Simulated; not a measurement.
# PN (built on the sites of a database entry of SbAs): a soft mode frozen in, part 3 of 3

Aim: this structure of PN (built on the sites of a database entry of SbAs) is to be tested for unstable modes, and one is followed downhill.

DFT PBEsol, scalar-relativistic, plane waves, PAW.

So far. Step 4 (The mode frozen in, largest atomic shift 0.32 Å): The run ends at a pressure of 12.41 GPa, with forces up to 0.87 eV/Å. Step 5 (Energy along the mode, all amplitudes (two of the runs …): The lowest of the steps tried is at 0.32 Å, 241 meV/atom below the parent; the bottom of the well need not coincide with a step.

The structure was built from a prototype and need not be the compound's stable phase.

## 7. The new phase in its own primitive cell

The relaxed structure is symmetrised, reduced to its primitive cell and relaxed tightly, as its phonons need.

input.yaml

```yaml
crystal:
  lattice:
    - [3.3792204228, 0.0, 0.0]
    - [0.0, 3.3991675694, 0.0]
    - [0.0, 0.0, 3.7718182848]
  atoms:
    - { symbol: P, position: [0.5, 0.5, 0.2960515678] }
    - { symbol: P, position: [0.0, 0.0, 0.7039484322] }
    - { symbol: "N", position: [0.0, 0.5, 0.501398098] }
    - { symbol: "N", position: [0.5, 0.0, 0.498601902] }
kpoints:
  mp_grid: { grid: [12, 12, 12] }
hamiltonian:
  xc: pbesol
scf:
  occupations: { method: gaussian, width: 0.02 }
output:
  forces: true
  stress: true
  eigenvalues: true
relax:
  adjacent_minimum: "off"
  f_tol: 0.001
  max_steps: 60
  cell: { stress_tol: 0.01 }
```

Started as:

```
$ dft run input.yaml --threads 4 --pin off --max-ram 7168MiB --backend cpu --events-out ev --progress --plain --runs-dir out
```

Numbers of over 12 decimals in the logs are rounded to 6 here.

Output:

```text
[...]
Crystal: 4 atoms, lattice volume = 43.325 Å³
Basis set: ecut = 420 eV, 825 PW (Γ), exchange–correlation on 48×48×54 points (8 copies of the dense FFT grid, shifted against one another)
Bands: 14, of which v1, the nominal top of the filled ones, is band 10 counted from 1 (9 counted from 0)
Symmetry: 8 space group operations
[...]
k-points: 343 of 1728
[...]
--- Relaxed structure (6 steps of the walk, 6 accepted, 2 SCFs on fresh bases) ---
[...]
cell:  # Å, volume = 43.3774 Å³
    - [3.387895, 0, 0]
    - [0, 3.388805, 0]
    - [0, 0, 3.778221]
  atoms:
    - { symbol: P, position: [0.500000, 0.500000, 0.296177] }
    - { symbol: P, position: [0, 0, 0.703823] }
    - { symbol: N, position: [0, 0.500000, 0.500064] }
    - { symbol: N, position: [0.500000, 0, 0.499936] }
[key lines of the parts left out:]
SCF converged after 8 iterations
Free energy (F): -2236.401282 eV
Fermi energy:    10.102444 eV
P = ⅓ Tr σ = 0.0010 GPa (0.010 kbar)
```

Elapsed: 29 s, on 4 threads of Arm Neoverse V1, shared host; peak memory 0.5 GiB.

Relaxation path:

```csv
step,energy less that of the first step (eV),largest force component (eV/Å),pressure (GPa),volume (Å³)
1,0.0000,0.0066,-0.01,43.33
2,0.0002,0.0083,-0.03,43.42
3,0.0001,0.0003,0.01,43.38
4,0.0000,0.0054,0.01,43.36
5,0.0000,0.0004,0.00,43.37
6*,-0.0001,0.0003,0.01,43.37
7,-0.0001,0.0001,0.00,43.38
8*,-0.0001,0.0001,0.00,43.38
```

Relaxation steps marked * repeat the geometry before them on a plane-wave basis chosen anew for their cell, so energy and pressure can jump there.

Forces are held to the 8 operations that the run works with; a distortion that breaks them can't arise in this run.

```csv
cell as run,before,after,change
a (Å),3.379,3.388,+0.3 %
b (Å),3.399,3.389,-0.3 %
c (Å),3.772,3.778,+0.2 %
volume (Å³/atom),10.83,10.84,+0.1 %
```

The relaxed structure:

```
P N
1.0
     3.38789    0.00000    0.00000
     0.00000    3.38881    0.00000
     0.00000    0.00000    3.77822
P N
2 2
Direct
  0.50000 0.50000 0.29618
  0.00000 0.00000 0.70382
  0.00000 0.50000 0.50006
  0.50000 0.00000 0.49994
```

Numbers from this step:

```yaml
pressure: 0.001015 GPa
volume_per_atom: 10.84 Å³
```

The largest force component left is 0.069 meV/Å and the pressure is 0.001 GPa, within the tolerances set. The cell now holds 10.84 Å³/atom.

## 8. Modes of the new phase

A relaxed structure may still be a saddle point, so its zone-centre modes are computed. No field response is asked, since the mesh shows no gap.

input.yaml, the sections that differ from step 7:

```yaml
crystal:
  lattice:
    - [3.3878945927, 0.0, 0.0]
    - [0.0, 3.3888053291, 0.0]
    - [0.0, 0.0, 3.7782210968]
  atoms:
    - { symbol: P, position: [0.5, 0.5, 0.296177102] }
    - { symbol: P, position: [0.0, 0.0, 0.703822898] }
    - { symbol: "N", position: [0.0, 0.5, 0.5000644204] }
    - { symbol: "N", position: [0.5, 0.0, 0.4999355796] }
output:
  eigenvalues: true
phonons:
  method: dfpt
# kpoints, hamiltonian, scf: as in step 7
# relax: removed
```

Output:

```text
zone centre: on kpoints.mp_grid the ground state, and the responses unless they are solved on pairs of k-points, stand on 343 of the mesh's 1728 k-points, reduced under 4 symmetry operations, with k and −k counted as one. Each operation leaves every solved displacement unchanged or reverses it
[...]
Crystal: 4 atoms, lattice volume = 43.377 Å³
Basis set: ecut = 420 eV, 825 PW (Γ), exchange–correlation on 48×48×54 points (8 copies of the dense FFT grid, shifted against one another)
Bands: 14, of which v1, the nominal top of the filled ones, is band 10 counted from 1 (9 counted from 0)
Symmetry: 8 space group operations
k-points: 343 of 1728 (irreducible under 4 space group operations, time reversal used)
[...]
SCF iter   1: F=—  HF=-2236.420901 eV  |F-HF|=—  |Δ(HF+E_count)|=         —  Δρ=1.32e-2  dr2=5.99e-2  ethr=1.77e-3  ⟨swp⟩=6.4  Hψ=32193  notcnv=0
[...]
SCF iter   8: F=-2236.401282 eV  HF=-2236.401282 eV  |F-HF|=4.55e-13  |Δ(HF+E_count)|=  9.09e-12  Δρ=1.73e-8  dr2=6.63e-14  ethr=1.00e-12  ⟨swp⟩=5.9  Hψ=22316  notcnv=0
SCF 1 converged in 8 iterations: F = -2236.401282 eV  dr2 = 6.63e-14
[...]
DFPT response loops at Γ: preconditioner auto → Kerker (q_TF=auto, 2.398 Å⁻¹) (partly filled bands, converged f_vac=0.000); β = 1.00, the filter's whole step (`scf.mixing.beta` (0.50) is not read by the response loops under this deck's `scf.mixing.preconditioner`; to damp them name `kerker` or `kerker_dos`, under which they read `scf.mixing.beta`, and type it under 1.00, their step now; both keys bind the ground state too); Broyden in place of MSR1
SCF converged after 8 iterations
Free energy (F): -2236.401282 eV
[...]
Internal energy: -2236.401282 eV  (E = F + TS)
E sigma→0 (E₀):  -2236.401282 eV
Entropy (-TS):   -0.000000 eV (-0.000 meV/atom)
Fermi energy:    10.102444 eV
[...]
--- Band table (eV; the first three rows and the last of 343) ---
  k-point 0: bands = [... 6 lower, 6.6948, 6.6965, 7.4321, 7.5190, 13.0929, 13.7275, 15.4985, 15.4988]
  k-point 1: bands = [... 6 lower, 6.6892, 6.6908, 7.3914, 7.5969, 12.8053, 13.8484, 14.8527, 14.8540]
  k-point 2: bands = [... 6 lower, 6.6729, 6.6743, 7.2823, 7.8200, 12.2192, 14.0017, 14.0972, 14.0987]
  k-point 342: bands = [... 6 lower, 5.7621, 5.7621, 8.9922, 8.9922, 16.1859, 16.1859, 17.2068, 17.2068]
--- Phonons (Γ-DFPT): 6 representative perturbations + reference, on 343 of 1728 k-points (Σ response iterations 18) ---
  k mesh reduced under 4 symmetry operations, with k and −k counted as one. Each operation leaves every solved displacement unchanged or reverses it
  ASR residual: 3.318e-6 → 0.000e0 eV/Å²; symmetrization residual: 2.468e-6 eV/Å²
  ASR residual per site (eV/Å²): 2.03e-6 2.03e-6 3.32e-6 3.32e-6
  Γ frequencies (cm⁻¹): 0.00 0.00 0.00 331.38 331.61 350.31 351.08 425.87 552.21 613.94 737.44 737.52
  non-analytic LO–TO correction: not included (Born effective charges unavailable; polar crystals: no LO–TO splitting at Γ)
```

It took 30 s on 4 threads; peak memory 0.93 GiB; 1.9 min of CPU time.

This step gave:

```yaml
sum_rule_residual_before_enforcement: 3.32e-6 eV/Å²
point_group: mmm
highest_optical_mode_at_the_zone_centre_no_lo_to_term: 737.5 cm⁻¹
lowest_optical_zone_centre_mode: 331.4 cm⁻¹
```

Without the LO-TO term. Patterns of degenerate modes are one choice out of their space. Modes at Γ, with each element's share of the kinetic energy:

```csv
mode,frequency (cm⁻¹),symmetry,P %,N %
1,0.0,acoustic,69,31
2,0.0,acoustic,69,31
3,0.0,acoustic,69,31
4,331.4,not assigned,100,0
5,331.6,not assigned,100,0
6,350.3,not assigned,31,69
7,351.1,not assigned,31,69
8,425.9,Ag,100,0
9,552.2,Ag,0,100
10,613.9,B1u,31,69
11,737.4,not assigned,0,100
12,737.5,not assigned,0,100
```

Displacements in mode 4 (331.4 cm⁻¹), the largest set to 1:
```
P1   0.00 -1.00  0.00
P2   0.00  1.00  0.00
N3   0.00 -0.03  0.00
N4   0.00  0.03  0.00
```

Displacements in mode 8 (425.9 cm⁻¹), the largest set to 1:
```
P1   0.00  0.00  1.00
P2   0.00  0.00 -1.00
N3   0.00  0.00  0.00
N4   0.00  0.00  0.00
```

Before it was imposed, the acoustic sum rule was missed by 3.3e-6 eV/Å². Small misses are needed for a sound result but don't prove that mesh and cutoff are converged. The lowest optical mode is real, 331 cm⁻¹.

## 9. The phases reached

The phases reached along the modes that were followed are set side by side.

Energies are those of the first relaxation, on the mesh of the frozen mode; space group, volume and gap are those of the last relaxation. Phases, by row:

```csv
mode frozen in,space group,energy from parent (meV/atom),volume (Å³/atom),gap on mesh (eV),lowest zone-centre optical mode (cm⁻¹),largest shift (Å)
parent,Fm-3m,0,9.992,0.189,–,–
"q = (0, 0, 0), 545i cm⁻¹",Cm,-741,15.26,1.458,631.3,0.769
"q = (0, 0, 0), 545i cm⁻¹",R3m,-741,15.26,1.445,631.3,0.769
"q = (0, 0, 0), 545i cm⁻¹",Imm2,-610.6,15.41,0.319,206.5,0.601
"q = (0, -0.5, -0.5), 469i cm⁻¹",P4/nmm,-774.9,10.84,0,331.4,0.948
"q = (0, -0.5, -0.5), 469i cm⁻¹",P4/nmm,-774.9,10.84,0,331.4,0.948
"q = (0, -0.5, -0.5), 469i cm⁻¹",P4/nmm,-774.9,10.84,0,331.4,0.948
```

## 10. Results

```
unstable mode of the parent                                                      : q = (0, -0.5, -0.5), 469i cm⁻¹
depth at the lowest point sampled                                                : 241 meV/atom
largest atomic shift at that point                                               : 0.32 Å
space group reached (within 0.01 Å)                                              : P4/nmm
energy gained over the parent (first relaxation, on the mesh of the frozen mode) : 775 meV/atom
volume per atom, phase reached                                                   : 10.8 Å³
lowest optical zone-centre mode, phase reached                                   : 331 cm⁻¹
highest optical mode at the zone centre (no LO-TO term), phase reached           : 738 cm⁻¹
```

In words: Along this mode the structure falls into P4/nmm, 775 meV/atom below the parent. At the parent's cell the well is 241.0 meV/atom deep on the steps tried, with its lowest point at a shift of 0.32 Å. Relaxing atoms and cell changes the gain by +533.85 meV/atom against the lowest step (energies at zero smearing). Most of the total comes from this relaxation. The new phase has no imaginary mode at the zone centre of its cell; other wavevectors were not checked. Of the 6 patterns followed to their end from this parent, this one reaches the lowest energy. Each path keeps the symmetry of its pattern, so a lower phase may lie along a pattern not tried. The relaxed cell left the space group of the starting entry, even within 0.1 Å, so it may not be the phase that the entry, or a measurement on it, describes. With no gap, or one that is small against the smearing, the frequencies hang on the k mesh and the smearing, most of all near Kohn anomalies. Where the field response was not run the interpolation lacks the dipole term, so the LO-TO splitting is missing from branches, density of states and sums. A semilocal functional can close a gap that the real compound would have, so the metallic treatment may be an artefact of the level. The starting cell was built on a prototype and not taken from a measurement, so the phase need not exist.

[Logs are printed without paths, hosts, clocks, repeated set-up lines and the standing remarks that a program may print on its own settings, such as how far it seeks lower states.]

[Hosts, paths, dates, database ids (printed as entryN), source tags and the programs' standing remarks are cut or masked in the printed files.]
